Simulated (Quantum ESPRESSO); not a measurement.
# ZrO2, fluorite: the electronic dielectric constant against pressure

How does ε∞, from linear response (ph.x, fixed occupations, ions clamped), follow the pressure? The symmetry of the cell is held, so distortions that would lower it, which this phase may prefer, aren't tested.

Calculated with Quantum ESPRESSO 7.5, PBEsol, GBRV 1.5 ultrasoft potentials, cutoff 680 eV, Fermi–Dirac smearing 0.02 eV, k-mesh 9×9×9, no spin polarisation, no spin-orbit coupling.

Reference cell, relaxed at zero pressure with PBEsol (Fm-3m): a = 3.5804 Å, b = 3.5804 Å, c = 3.5804 Å, α = 60.00°, β = 60.00°, γ = 60.00°.

```
atom       x       y       z
  Zr  0.0000  0.0000  0.0000
   O  0.2500  0.2500  0.2500
   O  0.7500  0.7500  0.7500
```

```
pressure (GPa)  V (Å³/atom)     ε∞  gap (eV)
            −4       10.996  5.858     3.292
             0       10.819  5.839     3.335
             5       10.617  5.819     3.384
            10       10.433  5.803     3.429
            15       10.264  5.791     3.470
            30        9.828  5.768     3.576
```

**Question.** Give the ε∞ and the long-wavelength refractive index at x = 20, a row left out above (x is the first column).

Least squares with ε = e0 + e1 x + e2 x² gives e0 = 5.8394, e1 = −0.0042321 and e2 = 6.197e-05. At x = 20 this is 5.780, so n = √ε = 2.404. The run itself gives 5.781, so the estimate misses by 0.001, a rounding's worth.

Along the table the mean ε∞ rises wherever the smallest gap falls, which need not be its cause. Semilocal functionals tend to give ε∞ too large, the k-mesh wasn't converged for it (a zone-centred mesh of this size overestimates it where the gap is small), and polar lattice vibrations add to the static constant, which isn't calculated here.

Measured cost of this study's runs, whether or not they are used above (Quantum ESPRESSO's pw.x, PBEsol, ZrO2, 3 atoms, k-mesh 9×9×9, cutoff 680.3 eV), all on 4 MPI ranks of Arm Neoverse V2, shared host:

| run | runs | wall time |
| --- | --- | --- |
| cell relaxation | 1 | 7.8 s |
| cell relaxation, bands at fixed density and linear response | 7 | 36 to 49 s each |

[Logs are printed without paths, hosts, clocks, repeated set-up lines and the standing remarks that a program may print on its own settings, such as how far it seeks lower states.]
